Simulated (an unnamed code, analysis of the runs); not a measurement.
# Scatterers in a linear Zr chain, part 6 of 7

Aim: how strongly do single defects scatter electrons in this chain?

unnamed code; DFT PBE, plane waves, PAW; relaxation of a chain's period (the session's first sound run).

So far, conductance of the junction (G₀): step 5 (the open system, 12 atoms) 1.70; step 8 (transmission between the leads, 12 atoms) 1.17.

## (11) The open system, 14 atoms

This step: DFT PBE, plane waves, PAW; transmission of a junction in a chain (unnamed code).

The transmission is computed for this geometry in the same way.

Input file input.yaml:

```yaml
crystal:
  lattice:
    - [7.5, 0.0, 0.0]
    - [0.0, 7.5, 0.0]
    - [0.0, 0.0, 33.2463865768]
  atoms:
    - { symbol: Zr, position: [0.5, 0.5, 0.0], spin: 0.55 }
    - { symbol: Zr, position: [0.5, 0.5, 0.076355131], spin: 0.55 }
    - { symbol: Zr, position: [0.5, 0.5, 0.152710263], spin: 0.55 }
    - { symbol: Zr, position: [0.5, 0.5, 0.229065394], spin: 0.55 }
    - { symbol: Zr, position: [0.5, 0.5, 0.2985721433], spin: 0.33 }
    - { symbol: Zr, position: [0.5, 0.5, 0.3854843704], spin: 0.07 }
    - { symbol: Zr, position: [0.5, 0.5, 0.4534891557], spin: 0.06 }
    - { symbol: Zr, position: [0.5, 0.5, 0.619286049], spin: 0.13 }
    - { symbol: Zr, position: [0.5, 0.5, 0.6876077717], spin: 0.11 }
    - { symbol: Zr, position: [0.5, 0.5, 0.770934606], spin: 0.55 }
    - { symbol: Zr, position: [0.5, 0.5, 0.847289737], spin: 0.55 }
    - { symbol: Zr, position: [0.5, 0.5, 0.923644869], spin: 0.55 }
    - { symbol: C, position: [0.5, 0.5, 0.5176953236] }
    - { symbol: C, position: [0.5, 0.5, 0.5553145014] }
magnetization:
  spin_polarized: true
kpoints:
  mp_grid: { grid: [1, 1, 4] }
scf:
  occupations: { method: fermi_dirac, width: 0.05 }
hamiltonian:
  xc: pbe
output:
  transmission:
    e_range: [-2, 2]
    de: 0.035
    kmesh: [1, 1]
    reduced_basis: true
    leads: [[11, 0]]
  dos: { projected: true, e_range: [-4, 3] }
  write_potential: true
  write_density: true
  volumetric_format: npy
```

On the command line:

```console
> dft run input.yaml --threads 4 --pin off --max-ram 8192MiB --backend cpu --events-out ev --progress --plain --runs-dir out
```

Numbers of over 12 decimals in the logs are rounded to 6 here.

The program printed:

```text
[...]
Crystal: 14 atoms, lattice volume = 1870.109 Å³
Basis set: ecut = 420 eV, 36583 PW (Γ)
Bands: 94, of which v1, the nominal top of the filled ones, is band 76 counted from 1 (75 counted from 0)
Symmetry: 8 space group operations
[...]
k-points: 3 of 4 (time reversal used)
[...]
Starting moments: Σ|m| = 4.55 μB on 12 of 14 sites
[...]
SCF iter   1: F=—  HF=-50663.275715 eV  |F-HF|=—  |Δ(HF+E_count)|=         —  Δρ=2.04e-2 (↑1.90e-2 ↓2.04e-2)  dr2=6.27e1  dr2_m=1.21e-1  M=2.994 μB ∫|m|=3.046 μB  β_m=0.30  ethr=3.10e-3  ⟨swp⟩=7.0  Hψ=1944  notcnv=0
[...]
SCF iter  40: F=-50662.714419 eV  HF=-50662.714419 eV  |F-HF|=2.65e-8  |Δ(HF+E_count)|=   8.43e-9  Δρ=4.21e-7 (↑4.21e-7 ↓2.03e-7)  dr2=3.10e-8  dr2_m=9.15e-10  M=7.918 μB ∫|m|=8.085 μB  ethr=1.95e-11  ⟨swp⟩=3.7  Hψ=1661  notcnv=0
SCF 1 converged in 40 iterations: F = -50662.714419 eV  dr2 = 3.10e-8
[...]
transmission: 84 of 504 steps passed
transmission: 126 of 504 steps passed
[...]
transmission: 504 of 504 steps passed
WARN: The output density's exchange-correlation potential varies sharply where the density is thin. Do not read a vacuum level from v_tot or v_xc, or from such a field of the output density. On a cell that repeats whose density bears no net charge and no dipole along the vacuum's axis use v_es (v_loc + v_h of the components); under efield.dipole_correction with no amplitude use v_es + v_field, which holds any externa [...]
SCF converged after 40 iterations
Magnetization: 7.9183 μB (79.9592 up, 72.0408 down)
Absolute magnetization: 8.1006 μB (∫|ρ↑−ρ↓|, with the PAW one-centre terms)
[...]
Per-site moments (μB) at R_I (Å): [(0.299801, 1.047145), (0.225720, 1.047145), (0.509436, 1.047145), (0.157204, 0.953225), (0.326088, 0.953225), (0.072760, 0.932627), (0.061536, 0.880532), (0.127419, 0.877314), (0.112120, 0.936973), (0.617828, 1.047145), (0.174770, 1.047145), (0.356241, 1.047145), (0.0010529, 0.515914), (-0.00213496, 0.515914)]
Free energy (F): -50662.714419 eV
[...]
Internal energy: -50662.525062 eV  (E = F + TS)
E sigma→0 (E₀):  -50662.619741 eV
Entropy (-TS):   -0.189357 eV (-13.525 meV/atom)
Fermi energy:    -0.873478 eV
[...]
--- Band table (eV; the first three rows and the last of 6) ---
  k-point 0 ↑: bands = [... 72 lower, -1.2530, -1.2530, -1.1507, -1.0807, -0.9889, -0.9844, -0.9608, -0.8958, ... 14 higher]
  k-point 1 ↑: bands = [... 72 lower, -1.2001, -1.2001, -1.1506, -1.0811, -0.9889, -0.9815, -0.9598, -0.8959, ... 14 higher]
  k-point 2 ↑: bands = [... 72 lower, -1.1580, -1.1580, -1.1505, -1.0814, -0.9889, -0.9788, -0.9587, -0.8961, ... 14 higher]
  k-point 2 ↓: bands = [... 72 lower, -0.6223, -0.6223, -0.6128, -0.5922, -0.5700, -0.5614, -0.5301, -0.4799, ... 14 higher]
--- Transmission ---
  basis      : 497 plane waves across, 42 finite elements along
  points     : 1, standing for a mesh of 1 x 1
[...]
filled         : 31.0 meV over the level at which it is neutral
    channels       : 6.000000e0 up, 4.000000e0 down
[...]
junction   : crystal 0 to crystal 0, 0.57 to 31.28 Å
    transmission   : 5.211471e-2 up, 6.442582e-2 down
[...]
conductance    : 8.0835e12 S/m² at 300 K (8.0869e12 on every other energy)
[...]
resistance     : 1.2211e-1 Ω µm² beyond half of each lead's own
```

The job ended after 2.3 min (4 threads of Intel Xeon Platinum 8488C (Sapphire Rapids), shared host; peak memory 3.5 GiB; 8.3 min of CPU time).

Numbers from this step:

```
energy at zero smearing                                       : -50662.6197 eV
total moment                                                  : 7.918 μB
absolute moment                                               : 8.101 μB
transmission at the energy nearest the Fermi level, spin up   : 0.05211
transmission at the energy nearest the Fermi level, spin down : 0.06443
channels at the energy nearest the Fermi level, spin up       : 6
channels at the energy nearest the Fermi level, spin down     : 4
step of the lead's Hamiltonian                                : 183.2 meV
conductance of the junction                                   : 0.05869 G₀
```

Table of transmission by energy, zero at the Fermi level:

```
energy (eV)  spin up  spin down
      -2.00   0.0208     0.0112
      -1.90   0.0210     0.0122
      -1.79   0.0428     0.0148
      -1.69    0.106     0.0193
      -1.58    0.200     0.0262
      -1.48    0.487     0.0333
      -1.37    0.807     0.0333
      -1.23     1.30       1.33
      -1.12     1.81       1.94
      -1.02     1.98       1.91
      -0.92     1.84       1.61
      -0.81     1.63       1.74
      -0.70     1.29       1.59
      -0.60    0.821      0.615
      -0.49    0.427      0.264
      -0.39    0.219      0.153
      -0.28    0.126      0.104
      -0.18   0.0825     0.0786
      -0.07   0.0603     0.0669
      -0.01   0.0521     0.0644
       0.07   0.0465     0.0653
       0.17   0.0401     0.0719
       0.28   0.0360     0.0840
       0.38   0.0350      0.103
       0.48   0.0351      0.115
       0.59   0.0403      0.120
       0.69   0.0518      0.117
       0.80   0.0738      0.109
       0.91    0.112     0.1000
       1.01    0.167     0.0950
       1.11    0.213     0.0973
       1.19    0.220      0.105
       1.22    0.216      0.112
       1.36   0.0185      0.185
       1.47   0.0266      0.388
       1.57   0.0429      0.866
       1.68   0.0843      0.813
       1.78    0.126      0.706
       1.89    0.159      0.120
       1.99    0.177      0.160
```

Table of open channels of the lead by energy, zero at the Fermi level:

```
energy (eV)  spin up  spin down
     -2.000        1          1
     -1.790        3          1
     -1.615        3          1
     -1.405        4          1
     -1.195        4          3
     -0.985        4          3
     -0.810        4          4
     -0.600        4          4
     -0.390        4          4
     -0.215        5          4
     -0.005        6          4
      0.205        6          4
      0.415        6          6
      0.590        6          6
      0.800        6          6
      1.010        6          6
      1.185        6          6
      1.395        4          6
      1.605        4          6
      1.815        4          6
```

Projected DOS an atom over height of the atomic layer and energy from the Fermi level. Layers: Zr Zr Zr Zr Zr Zr Zr C C Zr Zr Zr Zr Zr (hydrogen named only where alone); broadened by a Gaussian of 0.15 eV, since few k-points sample the long cell.

Ten even steps from '0' (0.00 states/eV) to '9' (3.97 states/eV), each cell a mean:
```
22111000010121
43413010011433
54624010021645
66747230053767
87958780097969
65736870065747
54645330033745
55445220033554
45243550045363
44453860157354
54445850058446
65566520036445
33455200012434
22332000001222
11210000000111
11100001100011
00000019920000
00000004410000
00000000000000
00000012210000
00000012210000
00000000000000
```
Columns: height of the atomic layer (Å) from 0 to 30.7 (not evenly spaced); rows upwards: energy from the Fermi level (eV) from -3.98 to 1.47.

The conductance is 0.0587 G₀, with 6 spin-up and 4 spin-down channels open in the lead. The lead's Hamiltonian steps by 183.2 meV, which the program calls too much for a lead. The largest term of the program's error estimate is 24 %.

## (12) Landauer integrals, 14 atoms

This step: Landauer integrals over the computed T(E), interpolated linearly between its energies (analysis of the runs above).

Numbers from this step:

| Item | Value |
| --- | --- |
| conductance at 300 K, interpolated from T(E) | 0.05874 G₀ |
| thermopower at 300 K | 6.805 μV/K |
| Lorenz number over L0 | 1.034 |
| spin polarisation of the transmission | -10.94 % |

T(E) held rigid; rough near sharp steps of T(E). Table of conductance at 300 K by shift of the leads' level:

```
shift of the leads' level (eV)  conductance at 300 K (G₀)
                         -1.65                     0.0778
                         -1.55                      0.155
                         -1.40                      0.413
                         -1.30                      0.864
                         -1.20                       1.49
                         -1.10                       1.89
                         -0.95                       1.81
                         -0.85                       1.69
                         -0.75                       1.57
                         -0.65                       1.05
                         -0.50                      0.381
                         -0.40                      0.207
                         -0.30                      0.127
                         -0.15                     0.0760
                         -0.05                     0.0622
                          0.05                     0.0568
                          0.15                     0.0561
                          0.30                     0.0622
                          0.40                     0.0699
                          0.50                     0.0756
                          0.65                     0.0826
                          0.75                     0.0880
                          0.85                     0.0981
                          0.95                      0.117
                          1.10                      0.151
                          1.20                      0.163
                          1.30                      0.161
                          1.40                      0.149
                          1.55                      0.388
                          1.65                      0.456
```

T(E) held rigid; rough near sharp steps of T(E). The thermopower at 300 K by shift of the leads' level:

```
shift of the leads' level (eV)  thermopower at 300 K (μV/K)
                         -1.65                        -44.4
                         -1.55                        -55.0
                         -1.40                        -50.7
                         -1.30                        -48.5
                         -1.20                        -27.7
                         -1.10                        -7.64
                         -0.95                         6.40
                         -0.85                         3.14
                         -0.75                         14.2
                         -0.65                         41.8
                         -0.50                         49.7
                         -0.40                         41.7
                         -0.30                         32.2
                         -0.15                         19.1
                         -0.05                         10.7
                          0.05                         3.72
                          0.15                        -1.81
                          0.30                        -8.20
                          0.40                        -6.96
                          0.50                        -5.12
                          0.65                        -4.02
                          0.75                        -5.99
                          0.85                        -10.5
                          0.95                        -13.9
                          1.10                        -8.75
                          1.20                        -2.90
                          1.30                         9.03
                          1.40                        -29.7
                          1.55                        -30.0
                          1.65                        0.778
```

The two levels move by half the bias each and T(E) is held rigid. The current from the zero-bias T(E) by bias:

```
bias (V)  current from the zero-bias T(E) (μA)
   0.000                                     0
   0.100                                 0.457
   0.200                                 0.926
   0.300                                  1.42
   0.400                                  1.95
   0.500                                  2.55
   0.600                                  3.23
   0.700                                  4.03
   0.800                                  4.99
   0.900                                  6.20
   1.000                                  7.74
   1.100                                  9.80
   1.200                                  12.6
   1.300                                  16.4
   1.400                                  21.4
   1.500                                  27.4
   1.600                                  34.1
   1.700                                  40.9
   1.800                                  47.9
   1.900                                  55.2
   2.000                                  62.9
```

The thermopower is 6.80 μV/K. The Lorenz ratio is 1.03, where the Wiedemann-Franz law gives 1. Moving the level by up to 0.1 eV either way gives 0.91 to 15 μV/K.

[end of part 6 of 7]

[Logs are printed without paths, hosts, clocks, repeated set-up lines and the standing remarks that a program may print on its own settings, such as how far it seeks lower states.]

[Hosts, paths, dates, database ids (printed as entryN), source tags and the programs' standing remarks are cut or masked in the printed files.]
